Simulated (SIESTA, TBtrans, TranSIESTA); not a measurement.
# 2 W atoms in a Cr chain: electron transport, part 2 of 5

Wanted: T(E) and the current-voltage curve of 2 W atoms in a Cr chain. The current runs along the third cell vector; the first and last atoms are layers of the leads.

SIESTA 5.4.2, TranSIESTA 5.4.2 and TBtrans 5.4.2; LDA, numerical atomic orbitals (SZP), PseudoDojo norm-conserving files converted to PSML; Green functions with half-infinite leads (the session's first sound run).

So far. Step 2 (One principal layer of the lead): SIESTA lists orbital radii in bohr. The longest on the lead's atoms, 7.43 bohr, is 3.93 Å, so two such orbitals overlap up to 7.86 Å; the nearest atoms of layers two apart are 12.00 Å apart. The projectors of the pseudopotentials let the Hamiltonian reach a little farther than the overlap.

**3. Self-consistent junction, 0 V**

This step: LDA, numerical atomic orbitals (SZP), PseudoDojo norm-conserving files converted to PSML; open system by non-equilibrium Green functions (TranSIESTA 5.4.2).

Now the junction itself. A periodic cycle gives a start, then the density is found from Green functions with open boundaries, summed on a complex contour that starts below the deepest valence shell.

Input file DEV.fdf:

```
SystemLabel DEV
NumberOfAtoms 14
NumberOfSpecies 2
%block ChemicalSpeciesLabel
  1 24 Cr
  2 74 W
%endblock ChemicalSpeciesLabel
LatticeConstant 1.0 Ang
%block LatticeVectors
  9.000000 0.000000 0.000000
  0.000000 9.000000 0.000000
  0.000000 0.000000 33.174000
%endblock LatticeVectors
AtomicCoordinatesFormat Ang
%block AtomicCoordinatesAndAtomicSpecies
  4.500000 4.500000 1.200000 1
  4.500000 4.500000 3.600000 1
  4.500000 4.500000 6.000000 1
  4.500000 4.500000 8.400000 1
  4.500000 4.500000 10.800000 1
  4.500000 4.500000 13.200000 1
  4.500000 4.500000 15.462000 2
  4.500000 4.500000 17.712000 2
  4.500000 4.500000 19.974000 1
  4.500000 4.500000 22.374000 1
  4.500000 4.500000 24.774000 1
  4.500000 4.500000 27.174000 1
  4.500000 4.500000 29.574000 1
  4.500000 4.500000 31.974000 1
%endblock AtomicCoordinatesAndAtomicSpecies
%block DM.InitSpin
  1 4.00
  2 4.00
  3 4.00
  4 4.00
  5 4.00
  6 4.00
  9 4.00
  10 4.00
  11 4.00
  12 4.00
  13 4.00
  14 4.00
%endblock DM.InitSpin
XC.Functional LDA
XC.Authors PW92
PAO.BasisSize SZP
PAO.EnergyShift 0.01 Ry
PAO.SplitNorm 0.15
Mesh.Cutoff 300 Ry
ElectronicTemperature 300 K
Spin polarized
MaxSCFIterations 200
SCF.MustConverge true
SCF.DM.Tolerance 0.002
SCF.H.Tolerance 0.03 eV
TS.SCF.DM.Tolerance 0.0001
TS.SCF.H.Tolerance 2.205e-04 Ry
SCF.Mixer.Method Pulay
SCF.Mixer.Weight 0.05
SCF.Mixer.History 10
WriteMullikenPop 1
%block kgrid.MonkhorstPack
  1 0 0 0.0
  0 1 0 0.0
  0 0 5 0.0
%endblock kgrid.MonkhorstPack
%block TS.Elecs
  Left
  Right
%endblock TS.Elecs
%block TS.Elec.Left
  HS ELEC.TSHS
  DM-init bulk
  chemical-potential Left
  semi-inf-direction -A3
  electrode-position 1
  bulk true
  Eta 0.0001 eV
  Out-of-core true
  tbt.Out-of-core false
%endblock TS.Elec.Left
%block TS.Elec.Right
  HS ELEC.TSHS
  DM-init bulk
  chemical-potential Right
  semi-inf-direction +A3
  electrode-position end -1
  bulk true
  Eta 0.0001 eV
  Out-of-core true
  tbt.Out-of-core false
%endblock TS.Elec.Right
%block TS.ChemPots
  Left
  Right
%endblock TS.ChemPots
%block TS.ChemPot.Left
  mu V/2
  contour.eq
    begin
      C-Left
      T-Left
    end
%endblock TS.ChemPot.Left
%block TS.Contour.C-Left
  part circle
  from -100.0 eV + V/2 to -10 kT + V/2
  points 40
  method g-legendre
%endblock TS.Contour.C-Left
%block TS.Contour.T-Left
  part tail
  from prev to inf
  points 10
  method g-fermi
%endblock TS.Contour.T-Left
%block TS.ChemPot.Right
  mu -V/2
  contour.eq
    begin
      C-Right
      T-Right
    end
%endblock TS.ChemPot.Right
%block TS.Contour.C-Right
  part circle
  from -100.0 eV - V/2 to -10 kT - V/2
  points 40
  method g-legendre
%endblock TS.Contour.C-Right
%block TS.Contour.T-Right
  part tail
  from prev to inf
  points 10
  method g-fermi
%endblock TS.Contour.T-Right
TS.Elecs.Neglect.Principal true
TS.Contours.Eq.Pole 2.5 eV
%block TS.Contours.nEq
  neq
%endblock TS.Contours.nEq
%block TS.Contour.nEq.neq
  part line
  from -|V|/2 - 5 kT to |V|/2 + 5 kT
  delta 0.02 eV
  method mid-rule
%endblock TS.Contour.nEq.neq
SaveElectrostaticPotential true
DM.UseSaveDM true
SolutionMethod transiesta
TS.Voltage 0 eV
TS.SCF.dQ.Converge false
TS.Contours.nEq.Eta 0.005 eV
```

Started as:

```bash
OMP_NUM_THREADS=1 mpirun -n 4 siesta DEV.fdf > main.scf0.out
```

Log:

```text
[set-up: chosen lines alone; mixer, timer, moment and ruler lines and repeats of a warning are left out throughout]
                           *  WELCOME TO SIESTA  *
reinit: Reading from file DEV.fdf
reinit: System Label: DEV
Semicore shell(s) with  8 electrons included in the valence for Cr
Semicore shell(s) with  8 electrons included in the valence for W
# WARNING: This information might be incomplete!
siesta: System type = chain
initatomlists: Number of atoms, orbitals, and projectors:     14   182   280
redata: Spin configuration                          = collinear
redata: Mesh Cutoff                                 =   300.0000 Ry
redata: Max. number of SCF Iter                     =      200
Total number of electrons:   196.000000
siesta: k-grid: Number of k-points = 3
ts: Voltage                                         =    0.0000 Volts
ts: Electronic temperature                          =  300.000000 K
ts: Solution method                                 =    BTD
ts:           >> Electrodes <<
ts: >> Left
ts:   Semi-infinite direction for electrode         = negative wrt. E3
ts:   Chemical shift                                =    0.000000 eV
ts:   Electronic temperature                        =  300.000000 K
ts:   Bulk H, S in electrode region                 =    T
ts: >> Right
ts:   Semi-infinite direction for electrode         = positive wrt. E3
ts:   Chemical shift                                =    0.000000 eV
ts:   Electronic temperature                        =  300.000000 K
ts:   Bulk H, S in electrode region                 =    T
ts:            >> Residual contour <<
ts:    Number of poles                              =   16
ts:          >> Equilibrium contour <<
 Left principal cell is perfect!
 Right principal cell is perfect!
Attempting to read DM, EDM from TSDE file... Failed...
Attempting to read DM from file... Failed...
transiesta: Initialization run using siesta
InitMesh: MESH = 96 x 96 x 360 = 3317760
InitMesh: Mesh cutoff (required, used) =   300.000   314.456 Ry
[...]
iscf     Eharris(eV)        E_KS(eV)     FreeEng(eV)     dDmax    Ef(eV) dHmax(eV)
   scf:    1   -30583.767838   -32263.276130   -32263.393023  0.770137 -0.286273136.709697
   scf:    2   -21368.957210   -29826.277737   -29826.322479  0.986045  0.356975334.193775
   scf:    3   -33846.408238   -32775.717931   -32775.863264  0.925378 -0.746844 99.939766
   scf:    4   -32814.300649   -32913.449274   -32913.523650  0.654283 -0.983357 67.848210
   scf:    5   -33066.426400   -33012.534027   -33012.615401  0.430290 -1.392624 44.729251
   scf:    6   -33030.112974   -33042.519144   -33042.615832  0.458316 -2.033680 31.857967
   scf:    7   -33088.434083   -33078.455389   -33078.531817  0.179251 -3.179051  8.391627
   scf:    8   -33074.949510   -33082.693524   -33082.760357  0.180326 -3.350715 11.320760
   scf:    9   -33086.545467   -33085.443790   -33085.501032  0.054046 -3.431591  2.874199
   scf:   10   -33084.907502   -33085.436986   -33085.504683  0.063508 -3.484284  2.604520
   scf:   11   -33084.106483   -33085.185723   -33085.254338  0.056668 -3.488054  4.023363
   scf:   12   -33082.642592   -33084.686391   -33084.730103  0.100724 -3.359033  4.359433
   scf:   13   -33085.897495   -33085.518404   -33085.575611  0.044340 -3.402041  2.241812
   scf:   14   -33085.496901   -33085.684744   -33085.745001  0.020086 -3.369315  2.608274
   scf:   15   -33085.744699   -33085.751660   -33085.813935  0.012595 -3.359590  2.097560
   scf:   16   -33074.799816   -33081.846566   -33081.920929  0.137572 -3.423090 12.219048
   scf:   17   -33087.021171   -33085.804505   -33085.867382  0.128042 -3.376342  2.425734
   scf:   18   -33085.448742   -33085.655014   -33085.717062  0.012778 -3.375767  3.403096
   scf:   19   -33086.051787   -33085.968614   -33086.024313  0.031690 -3.356670  0.509574
   scf:   20   -33085.927483   -33085.967154   -33086.017978  0.016760 -3.349437  0.817431
   scf:   21   -33085.965680   -33085.966877   -33086.016085  0.003342 -3.353271  0.826808
   scf:   22   -33085.971612   -33085.969247   -33086.016696  0.003960 -3.353163  0.856746
   scf:   23   -33085.999173   -33085.988604   -33086.034908  0.005644 -3.362112  0.288813
   scf:   24   -33085.990586   -33085.989703   -33086.035920  0.001042 -3.363568  0.214762
[... further lines left out ...]
ts-q:    83.368    55.359     0.635    55.359     0.635 -0.208E-02  0.546E+02
ts-scf:    6   -40117.534618   -40117.561281   -40117.561281  0.000761 -3.365555  0.035624
ts-q:    83.362    55.359     0.635    55.359     0.635 -0.101E-01  0.546E+02
ts-scf:    7   -40117.426291   -40117.494296   -40117.494296  0.001139 -3.365555  0.063436
ts-q:    83.419    55.359     0.635    55.359     0.635  0.483E-01  0.547E+02
ts-scf:    8   -40117.915037   -40117.712815   -40117.712815  0.008110 -3.365555  0.672451
ts-q:    83.364    55.359     0.635    55.359     0.635 -0.603E-02  0.547E+02
ts-scf:    9   -40117.390078   -40117.559218   -40117.559218  0.007909 -3.365555  0.010443
ts-q:    83.358    55.359     0.635    55.359     0.635 -0.122E-01  0.547E+02
ts-scf:   10   -40117.493714   -40117.526922   -40117.526922  0.001215 -3.365555  0.084973
ts-q:    83.367    55.359     0.635    55.359     0.635 -0.301E-02  0.547E+02
ts-scf:   11   -40117.569031   -40117.547766   -40117.547766  0.001653 -3.365555  0.041135
ts-q:    83.363    55.359     0.635    55.359     0.635 -0.740E-02  0.547E+02
ts-scf:   12   -40117.511481   -40117.529881   -40117.529881  0.000720 -3.365555  0.017874
ts-q:    83.365    55.359     0.635    55.359     0.635 -0.558E-02  0.547E+02
ts-scf:   13   -40117.541529   -40117.535627   -40117.535627  0.000295 -3.365555  0.008099
ts-q:    83.365    55.359     0.635    55.359     0.635 -0.562E-02  0.547E+02
ts-scf:   14   -40117.538766   -40117.537197   -40117.537197  0.000651 -3.365555  0.007320
ts-q:    83.364    55.359     0.635    55.359     0.635 -0.630E-02  0.547E+02
ts-scf:   15   -40117.532604   -40117.534934   -40117.534934  0.000105 -3.365555  0.001282
ts-q:    83.364    55.359     0.635    55.359     0.635 -0.627E-02  0.547E+02
ts-scf:   16   -40117.534438   -40117.534684   -40117.534684  0.000242 -3.365555  0.001080
ts-q:    83.364    55.359     0.635    55.359     0.635 -0.625E-02  0.547E+02
ts-scf:   17   -40117.534741   -40117.534711   -40117.534711  0.000026 -3.365555  0.000843
SCF Convergence by DM+H criterion
max |DM_out - DM_in|         :     0.0000262658
max |H_out - H_in|      (eV) :     0.0008427696
     Q(TS) - Q(dev)          :    -0.0062450643
SCF cycle converged after 17 iterations
[...]
siesta: E_KS(eV) =           -33086.0650
[...]
Max    2.613303    constrained
[...]
Max    2.613303    constrained
[...]
transiesta: Charge distribution, target =    196.00000
Total charge                  [Q]  :    125.33396     70.65979    195.99375
Device                        [D]  :     48.81844     34.54574
Left                          [E1] :    37.62498     17.73428
Left                 / device [C1] :     0.42426      0.21090
Right                         [E2] :    37.62498     17.73428
Right                / device [C2] :     0.42426      0.21090
Other                         [O]  :      0.41705      0.22369
Excess charge                [dQ]  : -6.24506E-03
[...]
siesta: Final energy (eV):
siesta:  Band Struct. =   -6224.749924
siesta:       Kinetic =   13991.146881
siesta:       Hartree =   25481.353133
siesta:         Edftu =       0.000000
siesta:       Eso     =       0.000000
siesta:    Ext. field =       0.000000
siesta:         Exch. =   -4742.287004
siesta:         Corr. =    -423.788665
siesta:     Bulk bias =       0.000000
siesta:   Exch.-corr. =   -5166.075669
siesta:  Ion-electron =  -66175.389862
siesta:       Ion-ion =   -1217.099460
siesta:       Ekinion =       0.000000
siesta: D3 dispersion =       0.000000
siesta:         Total =  -33086.064978
ts:         E-dN  =       0.000000
ts:     Band Stru =   -2658.041992
ts:       Kinetic =    5401.597832
ts:      Ion-elec =  -64617.310547
ts:         Total =  -40117.534711
siesta:         Fermi =      -3.365555
siesta: Atomic forces (eV/Ang):
siesta:      1    0.000000    0.000000   -0.002420
siesta:      2    0.000000    0.000000    0.001051
siesta:      3    0.000000    0.000000   -0.080854
siesta:      4    0.000000   -0.000000    0.234798
siesta:      5   -0.000000    0.000000    0.706961
siesta:      6   -0.000000    0.000000    2.613293
siesta:      7    0.000000   -0.000000   -2.106918
siesta:      8   -0.000000   -0.000000    2.106927
siesta:      9    0.000000    0.000000   -2.613303
siesta:     10    0.000000    0.000000   -0.707000
siesta:     11    0.000000    0.000000   -0.234764
siesta:     12    0.000000    0.000000    0.080865
siesta:     13    0.000000    0.000000   -0.001054
siesta:     14    0.000000    0.000000    0.002417
siesta: ----------------------------------------
siesta:    Tot    0.000000    0.000000   -0.000000
[...]
WARNING: BASIS_ENTHALPY and BASIS_HARRIS_ENTHALPY files are deprecated. They will be removed in future releases.
[...]
Mulliken Atomic Populations:
Atom #   charge [q] valence [e]      Sz [e]  Species
     1    -0.000000   14.000000    5.021014  Cr
     2     0.000000   14.000000    5.021014  Cr
     3     0.001172   13.998828    5.021568  Cr
     4     0.001616   13.998384    5.030461  Cr
     5    -0.014802   14.014802    4.900240  Cr
     6    -0.330529   14.330529    3.497299  Cr
     7     0.345664   13.654336   -1.154513  W
     8     0.345663   13.654337   -1.154513  W
     9    -0.330524   14.330524    3.497298  Cr
    10    -0.014806   14.014806    4.900246  Cr
    11     0.001619   13.998381    5.030459  Cr
    12     0.001172   13.998828    5.021568  Cr
    13     0.000000   14.000000    5.021014  Cr
    14     0.000000   14.000000    5.021014  Cr
-------------------------------------------
 Total     0.006245               54.674168
[...]
dhscf: Vacuum level (max, mean) =    0.052914    0.034876 eV
[...]
Job completed
Job completed
```

The job ended after 30 s (4 MPI ranks of Arm Neoverse V1, shared host; peak memory 1.2 GiB).

Numbers from this step:

- orbitals: 182
- excess charge of the open region: -0.00625 e

Mulliken moment by atom:

```
atom  Mulliken moment (μB)
 Cr1                  5.02
 Cr2                  5.02
 Cr3                  5.02
 Cr4                  5.03
 Cr5                  4.90
 Cr6                  3.50
  W7                 -1.15
  W8                 -1.15
 Cr9                  3.50
Cr10                  4.90
Cr11                  5.03
Cr12                  5.02
Cr13                  5.02
Cr14                  5.02
```

The open region is not held to a fixed charge; it ends 0.0063 electron under neutrality, which is small. The largest force on an atom between the electrode layers and over 3 Å from them is 2.6 eV/Å, so this geometry lies well off its minimum at this level.

[end of part 2 of 5]

[Logs are printed without paths, hosts, clocks, repeated set-up lines and the standing remarks that a program may print on its own settings, such as how far it seeks lower states.]

[Hosts, paths, dates, database ids (printed as entryN), source tags and the programs' standing remarks are cut or masked in the printed files.]

[The hand estimate by Mott's formula is printed only where it lies within 25 % of the full integral.]
